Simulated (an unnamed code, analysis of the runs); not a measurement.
# Scatterers in a linear Pt chain, part 5 of 6

Which defect blocks the current most, and in which spin?

unnamed code; DFT PBE, plane waves, PAW; relaxation of a chain's period (the session's first sound run).

So far, transmission at the energy nearest the Fermi level, one spin: step 5 (transmission between the leads, 15 atoms, defect HH set into the chain) 1.01; step 8 (the open system, 17 atoms, defect CCCC set into the chain) 1.96.

### Step 10. Relaxation of the scattering region, 13 atoms, defect one Pt replaced by Se

This step: DFT PBE, plane waves, PAW; relaxation of a junction in a chain, ends held (unnamed code).

System of this step: linear Pt chain, one Pt replaced by Se. The cell holds 13 atoms: 12 Pt and 1 Se. Its edges and angles: a = 7.500 Å, b = 7.500 Å, c = 30.282 Å, α = 90.0°, β = 90.0°, γ = 90.0°. Regions: held atoms, 7 atoms (7 Pt); free atoms, 6 atoms (5 Pt and 1 Se). Vacuum lies along a and b. The structure's axis is c.

6 atoms at the defect are free to relax, while 7 stay where the perfect chain has them, so that the ends still repeat as a lead.

Input file input.yaml:

```yaml
crystal:
  lattice:
    - [7.5, 0.0, 0.0]
    - [0.0, 7.5, 0.0]
    - [0.0, 0.0, 30.2817104026]
  atoms:
    - { symbol: Pt, position: [0.5, 0.5, 0.0] }
    - { symbol: Pt, position: [0.5, 0.5, 0.077654669] }
    - { symbol: Pt, position: [0.5, 0.5, 0.155309337] }
    - { symbol: Pt, position: [0.5, 0.5, 0.232964006] }
    - { symbol: Pt, position: [0.5, 0.5, 0.310618674] }
    - { symbol: Pt, position: [0.5, 0.5, 0.388273343] }
    - { symbol: Se, position: [0.5, 0.5, 0.461172666] }
    - { symbol: Pt, position: [0.5, 0.5, 0.534071989] }
    - { symbol: Pt, position: [0.5, 0.5, 0.611726657] }
    - { symbol: Pt, position: [0.5, 0.5, 0.689381326] }
    - { symbol: Pt, position: [0.5, 0.5, 0.767035994] }
    - { symbol: Pt, position: [0.5, 0.5, 0.844690663] }
    - { symbol: Pt, position: [0.5, 0.5, 0.922345331] }
kpoints:
  mp_grid: { grid: [1, 1, 2] }
scf:
  occupations: { method: fermi_dirac, width: 0.05 }
hamiltonian:
  xc: pbe
relax:
  constraints: [{ sites: [0, 1, 2, 3, 10, 11, 12] }]
  f_tol: 0.03
  max_steps: 40
```

The run is started by

```console
dft run input.yaml --threads 4 --pin off --max-ram 8192MiB --backend cpu --events-out ev --progress --plain --runs-dir out
```

Numbers of over 12 decimals in the logs are rounded to 6 here.

Log:

```text
Warning: crystal.symmetry: narrowed to the stabiliser of the relax constraints — unitary ops 16 → 8; lowered at sites 3, 9 (the operations that carried what is held of a site onto what its image site leaves free; the constrained walk keeps no symmetry that its constraints do not admit)
[...]
Crystal: 13 atoms, lattice volume = 1703.346 Å³
Basis set: ecut = 420 eV, 33349 PW (Γ), exchange–correlation on 108×108×432 points (8 copies of the dense FFT grid, shifted against one another)
Bands: 140, of which v1, the nominal top of the filled ones, is band 116 counted from 1 (115 counted from 0)
Symmetry: 8 space group operations
k-points: 2
[...]
SCF iter   1: F=—  HF=-155714.660337 eV  |F-HF|=—  |Δ(HF+E_count)|=         —  Δρ=8.42e-3  dr2=5.07e0  ethr=1.77e-3  ⟨swp⟩=6.5  Hψ=1060  notcnv=0  defer=2
[...]
SCF iter   8: F=-155714.490579 eV  HF=-155714.490582 eV  |F-HF|=3.27e-6  |Δ(HF+E_count)|=   3.94e-6  Δρ=1.26e-5  dr2=4.86e-6  ethr=9.70e-9  ⟨swp⟩=4.0  Hψ=845  notcnv=0
SCF 1 converged in 8 iterations: F = -155714.490579 eV  dr2 = 4.86e-6
[...]
relax step   1: F+E_penalty+E_count = -155714.49057920 eV  Δ(F+E_penalty+E_count) = +0.000e0 eV  max|allowed force component| = 3.113e-1 eV/Å  Δτ_max = 0.0000 Å  (8 SCF iters, dr2 threshold 2.25e-5 eV, accepted)
[...]
SCF iter   7: F=-155714.506207 eV  HF=-155714.506208 eV  |F-HF|=9.33e-7  |Δ(HF+E_count)|=   1.29e-7  Δρ=5.58e-6  dr2=9.54e-7  ethr=2.61e-9  ⟨swp⟩=4.0  Hψ=736  notcnv=0
SCF 2 converged in 7 iterations: F = -155714.506207 eV  dr2 = 9.54e-7
[...]
relax step   2: F+E_penalty+E_count = -155714.50620733 eV  Δ(F+E_penalty+E_count) = -1.563e-2 eV  max|allowed force component| = 1.727e-1 eV/Å  Δτ_max = 0.0504 Å  (7 SCF iters, dr2 threshold 6.06e-6 eV, accepted)
SCF iter   1: F=—  HF=-155714.509849 eV  |F-HF|=—  |Δ(HF+E_count)|=         —  Δρ=7.09e-4  dr2=8.84e-3  ethr=2.94e-5  ⟨swp⟩=3.0  Hψ=498  notcnv=0  defer=16
[...]
SCF iter   6: F=-155714.507743 eV  HF=-155714.507744 eV  |F-HF|=5.26e-7  |Δ(HF+E_count)|=   3.20e-7  Δρ=3.97e-6  dr2=5.26e-7  ethr=8.03e-10  ⟨swp⟩=4.0  Hψ=805  notcnv=0
SCF 3 converged in 6 iterations: F = -155714.507743 eV  dr2 = 5.26e-7
relax step   3: F+E_penalty+E_count = -155714.50774308 eV  Δ(F+E_penalty+E_count) = -1.536e-3 eV  max|allowed force component| = 1.845e-2 eV/Å  Δτ_max = 0.0108 Å  (6 SCF iters, dr2 threshold 1.86e-6 eV, accepted)
[...]
SCF iter   3: F=-155714.507743 eV  HF=-155714.507744 eV  |F-HF|=7.81e-8  |Δ(HF+E_count)|=   2.82e-8  Δρ=1.69e-6  dr2=9.57e-8  ethr=4.31e-11  ⟨swp⟩=4.0  Hψ=880  notcnv=0
SCF 4 converged in 3 iterations: F = -155714.507743 eV  dr2 = 9.57e-8
relax step   4: F+E_penalty+E_count = -155714.50774345 eV  Δ(F+E_penalty+E_count) = -3.676e-7 eV  max|allowed force component| = 1.832e-2 eV/Å  Δτ_max = 0.0000 Å  (3 SCF iters, accepted)
SCF converged after 3 iterations
Free energy (F): -155714.507743 eV
[...]
Internal energy: -155714.343688 eV  (E = F + TS)
E sigma→0 (E₀):  -155714.425716 eV
Entropy (-TS):   -0.164056 eV (-12.620 meV/atom)
Fermi energy:    -2.858376 eV
[...]
--- Forces (eV/Å), atoms counted from 1 ---
  atom   1  Pt    -0.00000000     0.00000000     0.09830504
  atom   2  Pt     0.00000000     0.00000000     0.08720586
  atom   3  Pt     0.00000000     0.00000000     0.00530375
  atom   4  Pt     0.00000000     0.00000000    -0.41763960
  atom   5  Pt    -0.00000000     0.00000000     0.00624892
  atom   6  Pt    -0.00000000     0.00000000    -0.01819293
  atom   7  Se     0.00000000     0.00000000     0.00201615
  atom   8  Pt     0.00000000     0.00000000     0.01832232
  atom   9  Pt     0.00000000     0.00000000    -0.00685469
  atom  10  Pt     0.00000000     0.00000000    -0.01194790
  atom  11  Pt    -0.00000000     0.00000000     0.40730385
  atom  12  Pt     0.00000000     0.00000000    -0.10568662
  atom  13  Pt     0.00000000     0.00000000    -0.06439215
  max |Σ_I F_I| component: 8.00e-6 eV/Å
--- Relaxed structure (4 steps of the walk, 4 accepted, 0 SCFs on fresh bases) ---
  F+E_penalty+E_count = -155714.50774345 eV   max|allowed force component| = 1.832e-2 eV/Å
  atoms:
    - { symbol: Pt, position: [0.5, 0.5, 2.692307418672435e-10] }
    - { symbol: Pt, position: [0.5, 0.5, 0.077655] }
    - { symbol: Pt, position: [0.5, 0.5, 0.155309] }
    - { symbol: Pt, position: [0.5, 0.5, 0.232964] }
    - { symbol: Pt, position: [0.5, 0.5, 0.310224] }
    - { symbol: Pt, position: [0.5, 0.5, 0.387952] }
    - { symbol: Se, position: [0.5, 0.5, 0.461581] }
    - { symbol: Pt, position: [0.5, 0.5, 0.535240] }
    - { symbol: Pt, position: [0.5, 0.5, 0.613033] }
    - { symbol: Pt, position: [0.5, 0.5, 0.690286] }
    - { symbol: Pt, position: [0.5, 0.5, 0.767036] }
    - { symbol: Pt, position: [0.5, 0.5, 0.844691] }
    - { symbol: Pt, position: [0.5, 0.5, 0.922345] }
```

Elapsed: 9.7 s, on 4 threads of AMD EPYC 9R45, shared host; peak memory 2.4 GiB.

Relaxation path:

| step | energy less that of the first step (eV) | largest force component (eV/Å) |
| --- | --- | --- |
| 1 | 0.0000 | 0.3113 |
| 2 | -0.0156 | 0.1727 |
| 3 | -0.0172 | 0.0185 |
| 4 | -0.0172 | 0.0183 |

The atoms that moved most (Å):

| atom | dx | dy | dz | length |
| --- | --- | --- | --- | --- |
| Pt9 | 0.000 | 0.000 | 0.040 | 0.040 |
| Pt8 | 0.000 | 0.000 | 0.035 | 0.035 |
| Pt10 | 0.000 | 0.000 | 0.027 | 0.027 |
| Se7 | 0.000 | 0.000 | 0.012 | 0.012 |
| Pt5 | 0.000 | 0.000 | -0.012 | 0.012 |
| Pt6 | 0.000 | 0.000 | -0.010 | 0.010 |

Numbers from this step:

```yaml
energy_at_zero_smearing: -155714.4257 eV
```

The largest force component on a free atom ends at 0.018 eV/Å, under the limit of 0.03. Se ends nearest to Pt at 2.23 Å and Pt at 2.23 Å.

### Step 11. Transmission, 13 atoms, defect one Pt replaced by Se

This step: DFT PBE, plane waves, PAW; transmission of a junction in a chain (unnamed code).

The transmission is computed for this geometry in the same way.

Input file input.yaml:

```yaml
crystal:
  lattice:
    - [7.5, 0.0, 0.0]
    - [0.0, 7.5, 0.0]
    - [0.0, 0.0, 30.2817104026]
  atoms:
    - { symbol: Pt, position: [0.5, 0.5, 3.0e-10] }
    - { symbol: Pt, position: [0.5, 0.5, 0.0776546688] }
    - { symbol: Pt, position: [0.5, 0.5, 0.1553093373] }
    - { symbol: Pt, position: [0.5, 0.5, 0.2329640058] }
    - { symbol: Pt, position: [0.5, 0.5, 0.3102242793] }
    - { symbol: Pt, position: [0.5, 0.5, 0.3879520929] }
    - { symbol: Se, position: [0.5, 0.5, 0.4615808874] }
    - { symbol: Pt, position: [0.5, 0.5, 0.5352398628] }
    - { symbol: Pt, position: [0.5, 0.5, 0.613033144] }
    - { symbol: Pt, position: [0.5, 0.5, 0.6902857525] }
    - { symbol: Pt, position: [0.5, 0.5, 0.7670359943] }
    - { symbol: Pt, position: [0.5, 0.5, 0.8446906628] }
    - { symbol: Pt, position: [0.5, 0.5, 0.9223453313] }
kpoints:
  mp_grid: { grid: [1, 1, 4] }
scf:
  occupations: { method: fermi_dirac, width: 0.05 }
hamiltonian:
  xc: pbe
output:
  transmission:
    e_range: [-2, 2]
    de: 0.035
    kmesh: [1, 1]
    reduced_basis: true
    leads: [[12, 0]]
  dos: { projected: true, e_range: [-4, 3] }
  write_potential: true
  write_density: true
  volumetric_format: npy
```

Log:

```text
[...]
Crystal: 13 atoms, lattice volume = 1703.346 Å³
Basis set: ecut = 420 eV, 33349 PW (Γ)
Bands: 140, of which v1, the nominal top of the filled ones, is band 116 counted from 1 (115 counted from 0)
Symmetry: 8 space group operations
[...]
k-points: 3 of 4 (time reversal used)
[...]
SCF iter   1: F=—  HF=-155714.616542 eV  |F-HF|=—  |Δ(HF+E_count)|=         —  Δρ=7.56e-3  dr2=4.49e0  ethr=1.77e-3  ⟨swp⟩=6.3  Hψ=1593  notcnv=0  defer=5
[...]
SCF iter  10: F=-155714.503053 eV  HF=-155714.503054 eV  |F-HF|=4.32e-8  |Δ(HF+E_count)|=   1.54e-7  Δρ=9.92e-7  dr2=3.50e-8  ethr=4.31e-11  ⟨swp⟩=12.0  Hψ=1268  notcnv=0
SCF 1 converged in 10 iterations: F = -155714.503053 eV  dr2 = 3.50e-8
[...]
transmission: 38 of 228 steps passed
transmission: 76 of 228 steps passed
[...]
transmission: 228 of 228 steps passed
[...]
SCF converged after 10 iterations
Free energy (F): -155714.503053 eV
[...]
Internal energy: -155714.356751 eV  (E = F + TS)
E sigma→0 (E₀):  -155714.429902 eV
Entropy (-TS):   -0.146303 eV (-11.254 meV/atom)
Fermi energy:    -2.819769 eV
[...]
--- Band table (eV) ---
  k-point 0: bands = [... 112 lower, -3.0125, -3.0125, -2.9769, -2.9652, -2.9652, -2.8765, -2.6997, -2.5293, ... 20 higher]
  k-point 1: bands = [... 112 lower, -3.2872, -3.2761, -2.9562, -2.8065, -2.7028, -2.7028, -2.6620, -2.5304, ... 20 higher]
  k-point 2: bands = [... 112 lower, -3.3050, -3.2683, -2.9611, -2.7527, -2.5351, -2.5308, -2.4743, -2.4743, ... 20 higher]
--- Transmission ---
  basis      : 497 plane waves across, 38 finite elements along
  points     : 1, standing for a mesh of 1 x 1
[...]
filled         : 33.9 meV under the level at which it is neutral
    channels       : 4.000000e0 a spin
[...]
junction   : crystal 0 to crystal 0, 0.48 to 28.41 Å
    transmission   : 2.694248e0 a spin
[...]
conductance    : 3.7150e14 S/m² at 300 K (3.7154e14 on every other energy)
[...]
resistance     : 8.7683e-4 Ω µm² beyond half of each lead's own
```

It took 20 s on 4 threads; peak memory 2.9 GiB; 73 s of CPU time.

Numbers from this step:

```
energy at zero smearing                                      : -155714.4299 eV
transmission at the energy nearest the Fermi level, one spin : 2.694
step of the lead's Hamiltonian                               : 40.9 meV
conductance of the junction                                  : 2.697 G₀
```

Transmission, one spin against energy, zero at the Fermi level:

energy (eV), transmission, one spin and a bar from the least value:
```
   -2.000       2.78 ##############################
   -1.895       2.79 ##############################
   -1.790       2.81 ##############################
   -1.685       2.80 ##############################
   -1.615       2.80 ##############################
   -1.510       2.79 ##############################
   -1.405       2.77 ##############################
   -1.300       2.75 #############################
   -1.195       2.72 #############################
   -1.090       2.69 ############################
   -0.985       2.66 ############################
   -0.915       2.65 ############################
   -0.810       2.66 ############################
   -0.705       2.68 ############################
   -0.600       2.70 #############################
   -0.495       2.71 #############################
   -0.390       2.71 #############################
   -0.285       2.70 #############################
   -0.215       2.69 ############################
   -0.110       2.69 ############################
   -0.005       2.69 #############################
    0.100       2.72 #############################
    0.205       2.72 #############################
    0.310       2.63 ############################
    0.415       2.48 ##########################
    0.485       2.40 #########################
    0.590       2.27 #######################
    0.695       2.10 #####################
    0.800       1.85 ##################
    0.905       1.23 #########
    1.010       0.54 
    1.115       0.54 
    1.185       0.54 
    1.290       0.53 
    1.395       0.53 
    1.500       0.53 
    1.605       0.52 
    1.710       0.52 
    1.815       0.52 
    1.885       0.51
```

Table of open channels of the lead, one spin by energy, zero at the Fermi level:

| energy (eV) | open channels of the lead, one spin |
| --- | --- |
| -2.000 | 3 |
| -1.790 | 3 |
| -1.615 | 4 |
| -1.405 | 6 |
| -1.195 | 6 |
| -0.985 | 6 |
| -0.810 | 6 |
| -0.600 | 6 |
| -0.390 | 4 |
| -0.215 | 4 |
| -0.005 | 4 |
| 0.205 | 4 |
| 0.415 | 3 |
| 0.590 | 3 |
| 0.800 | 3 |
| 1.010 | 1 |
| 1.185 | 1 |
| 1.395 | 1 |
| 1.605 | 1 |
| 1.815 | 1 |

Projected DOS an atom over height of the atomic layer and energy from the Fermi level. Layers: Pt Pt Pt Pt Pt Pt Se Pt Pt Pt Pt Pt Pt (hydrogen named only where alone); broadened by a Gaussian of 0.15 eV, since few k-points sample the long cell.

Values in states/eV, 22 rows by 13 columns, each cell a mean:
```
0.07 0.03 0.07 0.10 0.07 0.09 0.15 0.10 0.07 0.10 0.07 0.03 0.08
0.47 0.29 0.51 0.69 0.64 0.85 1.28 0.87 0.66 0.71 0.53 0.31 0.48
1.03 0.70 1.00 1.10 0.98 1.33 1.80 1.34 0.99 1.12 1.02 0.72 1.04
1.42 1.05 1.01 0.83 0.63 0.76 0.91 0.73 0.59 0.82 1.01 1.06 1.43
1.43 1.38 1.28 1.31 1.12 0.66 0.68 0.65 1.11 1.31 1.28 1.38 1.43
1.38 1.87 1.68 1.93 1.76 1.05 0.78 1.03 1.76 1.94 1.66 1.80 1.34
1.50 1.64 1.25 1.63 1.71 1.30 0.74 1.28 1.67 1.59 1.19 1.59 1.48
3.28 2.53 2.74 2.82 3.62 2.52 0.68 2.64 3.59 2.57 2.50 2.55 3.34
4.30 3.93 4.32 3.54 5.04 4.60 0.73 4.73 5.10 3.38 4.11 4.02 4.36
3.66 3.57 4.11 3.46 2.74 5.67 0.67 5.63 2.77 3.38 4.03 3.62 3.66
3.66 3.93 3.70 3.48 3.72 5.67 0.74 5.72 3.90 3.25 3.48 3.99 3.73
4.53 4.98 4.01 4.68 5.38 3.62 0.68 3.57 5.13 4.17 3.66 4.85 4.58
4.14 4.30 4.60 5.17 3.75 1.76 0.74 1.67 3.67 5.60 5.00 4.08 4.01
1.62 1.79 1.98 1.79 1.32 0.89 0.70 0.88 1.49 2.32 2.50 1.91 1.64
0.81 0.78 0.77 0.79 0.64 0.82 0.57 0.82 0.65 0.86 0.78 0.88 0.75
0.73 0.61 0.74 0.59 0.71 0.64 0.69 0.64 0.71 0.60 0.67 0.68 0.65
0.82 0.85 0.74 0.92 0.68 1.02 0.72 0.94 0.75 0.81 0.71 0.89 0.77
0.85 0.88 0.77 0.97 0.68 1.09 0.76 1.03 0.75 0.85 0.72 0.92 0.82
0.81 0.75 0.89 0.82 0.70 1.04 0.79 1.12 0.67 0.82 0.77 0.75 0.94
0.92 0.98 1.08 0.82 0.94 1.15 1.07 1.33 0.99 0.74 0.97 1.00 1.04
1.27 1.22 1.07 0.87 1.34 1.45 1.26 1.59 1.34 0.72 1.01 1.21 1.29
1.80 1.24 0.90 1.06 1.75 1.77 1.27 1.51 1.47 0.94 0.83 1.06 1.70
```
Columns: height of the atomic layer (Å) from 9.1e-9 to 27.9; rows upwards: energy from the Fermi level (eV) from -3.98 to 1.47.

The conductance is 2.70 G₀, with 4 channels a spin open in the lead. The lead's Hamiltonian steps by 40.9 meV, which the program calls too much for a lead.

### Step 12. Landauer integrals, 13 atoms

This step: Landauer integrals over the computed T(E), interpolated linearly between its energies (analysis of the runs above).

Numbers from this step:

- conductance at 300 K, interpolated from T(E): 2.697 G₀
- thermopower at 300 K: -0.4800 μV/K
- Lorenz number over L0: 1.001

T(E) held rigid; rough near sharp steps of T(E). The conductance at 300 K by shift of the leads' level:

| shift of the leads' level (eV) | conductance at 300 K (G₀) |
| --- | --- |
| -1.6 | 2.80 |
| -1.4 | 2.77 |
| -1.2 | 2.72 |
| -1.0 | 2.67 |
| -0.8 | 2.66 |
| -0.6 | 2.70 |
| -0.4 | 2.71 |
| -0.2 | 2.69 |
| 0.0 | 2.70 |
| 0.2 | 2.71 |
| 0.4 | 2.50 |
| 0.6 | 2.25 |
| 0.8 | 1.82 |
| 1.0 | 0.582 |
| 1.2 | 0.535 |
| 1.4 | 0.529 |
| 1.6 | 0.523 |

T(E) held rigid; rough near sharp steps of T(E). The thermopower at 300 K by shift of the leads' level:

| shift of the leads' level (eV) | thermopower at 300 K (μV/K) |
| --- | --- |
| -1.65 | -0.00325 |
| -1.55 | 0.274 |
| -1.45 | 0.474 |
| -1.40 | 0.553 |
| -1.30 | 0.656 |
| -1.20 | 0.682 |
| -1.10 | 0.816 |
| -1.05 | 0.782 |
| -0.95 | 0.348 |
| -0.85 | -0.163 |
| -0.75 | -0.473 |
| -0.65 | -0.712 |
| -0.60 | -0.786 |
| -0.50 | 0.237 |
| -0.40 | 0.141 |
| -0.30 | 0.253 |
| -0.20 | 0.223 |
| -0.15 | 0.113 |
| -0.05 | -0.272 |
| 0.05 | -0.586 |
| 0.15 | 0.0987 |
| 0.20 | 1.03 |
| 0.30 | 3.15 |
| 0.40 | 3.80 |
| 0.50 | 3.76 |
| 0.60 | 4.82 |
| 0.65 | 5.73 |
| 0.75 | 9.79 |
| 0.85 | 29.0 |
| 0.95 | 57.5 |
| 1.05 | 6.16 |
| 1.10 | 1.57 |
| 1.20 | 0.469 |
| 1.30 | 0.425 |
| 1.40 | 0.415 |
| 1.45 | 0.412 |
| 1.55 | 0.411 |
| 1.65 | 0.414 |

The two levels move by half the bias each and T(E) is held rigid. Current from the zero-bias T(E) against bias:

| bias (V) | current from the zero-bias T(E) (μA) |
| --- | --- |
| 0.000 | 0 |
| 0.100 | 20.9 |
| 0.200 | 41.8 |
| 0.300 | 62.8 |
| 0.400 | 83.7 |
| 0.500 | 105 |
| 0.600 | 125 |
| 0.700 | 146 |
| 0.800 | 166 |
| 0.900 | 186 |
| 1.000 | 206 |
| 1.100 | 226 |
| 1.200 | 245 |
| 1.300 | 264 |
| 1.400 | 283 |
| 1.500 | 301 |
| 1.600 | 319 |
| 1.700 | 336 |
| 1.800 | 351 |
| 1.900 | 365 |
| 2.000 | 378 |

The thermopower is -0.480 μV/K. The Lorenz ratio is 1.00, where the Wiedemann-Franz law gives 1. Moving the level by up to 0.1 eV either way gives -0.59 to -0.058 μV/K.

(Continued in part 6 of 6.)

[Logs are printed without paths, hosts, clocks, repeated set-up lines and the standing remarks that a program may print on its own settings, such as how far it seeks lower states.]

[Hosts, paths, dates, database ids (printed as entryN), source tags and the programs' standing remarks are cut or masked in the printed files.]
